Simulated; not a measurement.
# Moving the knobs of a GW run on SiSO (1T monolayer (Janus))

Aim: change settings of a G0W0 run on SiSO (1T monolayer (Janus)) and see what moves.

Main program and level: unnamed code; G0W0 on PBEsol, plane waves, PAW; PAW set soft_1.

This is a report of a sequence of runs, with most program output left out.

In doubt: GW ran without a cut-off Coulomb interaction for the vacuum (step 5), so the values of those runs are not to be relied on.

## (1) The structure

The cell holds 3 atoms: 1 Si, 1 O and 1 S. Its edges and angles: a = 2.982 Å, b = 2.982 Å, c = 27.700 Å, α = 90.0°, β = 90.0°, γ = 120.0°. Vacuum lies along c.

The structure was relaxed with PBEsol. The runs that relaxed it are not among those shown. The Coulomb interaction is cut off across the vacuum.

## (2) The base run: 6×6×1 mesh, 192 empty bands, screening to 54 eV, PAW set soft_1 files

G0W0 replaces the xc potential by the self-energy, built once from these orbitals. Only a window of levels is corrected, while the sums run over the empty bands that the input names. This step takes PAW set soft_1 files.

File input.yaml:

```yaml
crystal:
  lattice:
    - [2.9816107688, 0.0, 0.0]
    - [-1.4908053844, 2.58215067, 0.0]
    - [0.0, 0.0, 27.7]
  atoms:
    - { symbol: Si, position: [0.0, 0.0, 0.509127614] }
    - { symbol: O, position: [0.3333333333, 0.6666666667, 0.540403649] }
    - { symbol: S, position: [0.6666666667, 0.3333333333, 0.459596351] }
  periodic: [true, true, false]
kpoints:
  mp_grid: { grid: [6, 6, 1] }
hamiltonian:
  xc: pbesol
  pseudopotentials: { kind: paw, paw: { folder: soft_1 }, xc_functional: pbe }
scf:
  occupations: { method: fixed }
gw:
  n_empty_bands: 192
  ecut_chi: 54.0
  qp_bands: [v2, c2]
  qp_kpoints: band_edges
  screening: { model: contour_deformation }
```

The run is started by

```bash
> dft run input.yaml --threads 4 --pin off --max-ram 17510MiB --backend cpu --events-out ev --progress --plain --runs-dir out
```

The job ended after 28 s (4 threads of Arm Neoverse V1, shared host; peak memory 1.3 GiB; 1.8 min of CPU time).

This step gave:

```yaml
bands_summed: 200
plane_waves_in_the_screening_matrix: 183
q_points_in_the_mesh: 36
g0w0_gap_on_the_mesh: 2.828 eV
k_of_the_valence_top: 0, 0, 0
k_of_the_conduction_bottom: 0, 0, 0
starting_gap_on_the_mesh: 1.179 eV
z_at_the_valence_top: 0.7828
z_at_the_conduction_bottom: 0.8047
least_direct_g0w0_gap_on_the_computed_points: 2.828 eV
```

The gap on the mesh goes from 1.18 eV to 2.83 eV, a correction of +1.65 eV. Between the two edge states, bare exchange in place of the xc potential would open the gap by 6.97 eV, and correlation takes back 5.32 eV.

## (3) Variant: frequency model

Edit input.yaml of step 2 so:

```diff
@@ -22,2 +22,2 @@
   qp_kpoints: band_edges
-  screening: { model: contour_deformation }
+  screening: { model: godby_needs }
```

Elapsed: 28 s, on 4 threads; peak memory 1.3 GiB; 1.8 min of CPU time.

The G0W0 gap on the mesh is 2.883 eV.

Against the base:

| setting | base | variant |
| --- | --- | --- |
| frequency model | contour deformation | plasmon pole |

```
                                    quantity  variant   base
                    starting gap on the mesh    1.179  1.179
                        G0W0 gap on the mesh    2.883  2.828
least direct G0W0 gap on the computed points    2.883  2.828
                        Z at the valence top    0.804  0.783
                  Z at the conduction bottom    0.824  0.805
```

## (4) Variant: taller cell

The cell differs from the one that the last finished run ended in (c 27.700 → 39.700 Å).

input.yaml, the sections that differ from step 3:

```yaml
crystal:
  lattice:
    - [2.9816107688, 0.0, 0.0]
    - [-1.4908053844, 2.58215067, 0.0]
    - [0.0, 0.0, 39.7]
  atoms:
    - { symbol: Si, position: [0.0, 0.0, 0.5063686374] }
    - { symbol: O, position: [0.3333333333, 0.6666666667, 0.5281909592] }
    - { symbol: S, position: [0.6666666667, 0.3333333333, 0.4718090408] }
  periodic: [true, true, false]
gw:
  n_empty_bands: 275
  ecut_chi: 54.0
  qp_bands: [v2, c2]
  qp_kpoints: band_edges
  screening: { model: contour_deformation }
# kpoints, hamiltonian, scf: as in step 3
```

Elapsed: 73 s, on 4 threads; peak memory 2.2 GiB; 4.6 min of CPU time.

The G0W0 gap on the mesh is 2.830 eV.

Against the base:

```csv
setting,base,variant
empty bands,192,275
cell height (Å),27.7,39.7
```

```
                                    quantity  variant   base
                    starting gap on the mesh    1.179  1.179
                        G0W0 gap on the mesh    2.830  2.828
least direct G0W0 gap on the computed points    2.830  2.828
                        Z at the valence top    0.783  0.783
                  Z at the conduction bottom    0.805  0.805
```

## (5) Variant: repeated sheets, Coulomb interaction not cut

The cell differs from the one that the last finished run ended in (c 39.700 → 26.200 Å).

input.yaml, the sections that differ from step 4:

```yaml
crystal:
  lattice:
    - [2.9816107688, 0.0, 0.0]
    - [-1.4908053844, 2.58215067, 0.0]
    - [0.0, 0.0, 26.2]
  atoms:
    - { symbol: Si, position: [0.0, 0.0, 0.5096501873] }
    - { symbol: O, position: [0.3333333333, 0.6666666667, 0.5427168351] }
    - { symbol: S, position: [0.6666666667, 0.3333333333, 0.4572831649] }
  periodic: [true, true, true]
gw:
  n_empty_bands: 181
  ecut_chi: 54.0
  qp_bands: [v2, c2]
  qp_kpoints: band_edges
  screening: { model: contour_deformation }
# kpoints, hamiltonian, scf: as in step 4
```

The job ended after 25 s (4 threads; peak memory 1.1 GiB; 90 s of CPU time).

Against the base:

| setting | base | variant |
| --- | --- | --- |
| empty bands | 192 | 181 |
| cell height (Å) | 27.7 | 26.2 |
| Coulomb cut-off | across the vacuum | none |

```
                                    quantity  variant   base
                    starting gap on the mesh    1.176  1.179
                        G0W0 gap on the mesh    2.762  2.828
least direct G0W0 gap on the computed points    2.762  2.828
                        Z at the valence top    0.780  0.783
                  Z at the conduction bottom    0.802  0.805
```

## (6) Outcome

| Quantity | Value |
| --- | --- |
| base | 2.83 eV, 28 s |
| frequency model | 2.88 eV, 28 s |
| taller cell | 2.83 eV, 73 s |
| repeated sheets, Coulomb interaction not cut | 2.76 eV, 25 s |

Frequency model: the gap moves by +0.05 eV. Taller cell: the gap moves by +0.001 eV and the time by a factor of 2.6. The variant differs from the base in empty bands and cell height together, so the change can't be laid to one of them. Repeated sheets, Coulomb interaction not cut: the gap moves by −0.07 eV; such settings are too crude to quote. The variant differs from the base in empty bands, cell height and Coulomb cut-off together, so the change can't be laid to one of them. All runs here use a coarse mesh and modest cutoffs; they test settings and are not final values. The mesh in the plane is coarse for a sheet; gap and any exciton binding can still move on denser ones.

[Paths, hosts, dates, memory and timing lines, banners, echoed tables and standing remarks are left out of the program output.]

[Logs are printed without paths, hosts, clocks, repeated set-up lines and the standing remarks that a program may print on its own settings, such as how far it seeks lower states.]

[Runs of the session that timed out or met a known fault of the program may be left out.]

[Cells called generated may have been cut or substituted from an entry of the Crystallography Open Database or the Materials Project.]

[Hosts, paths, dates, database ids (printed as entryN), source tags and the programs' standing remarks are cut or masked in the printed files.]
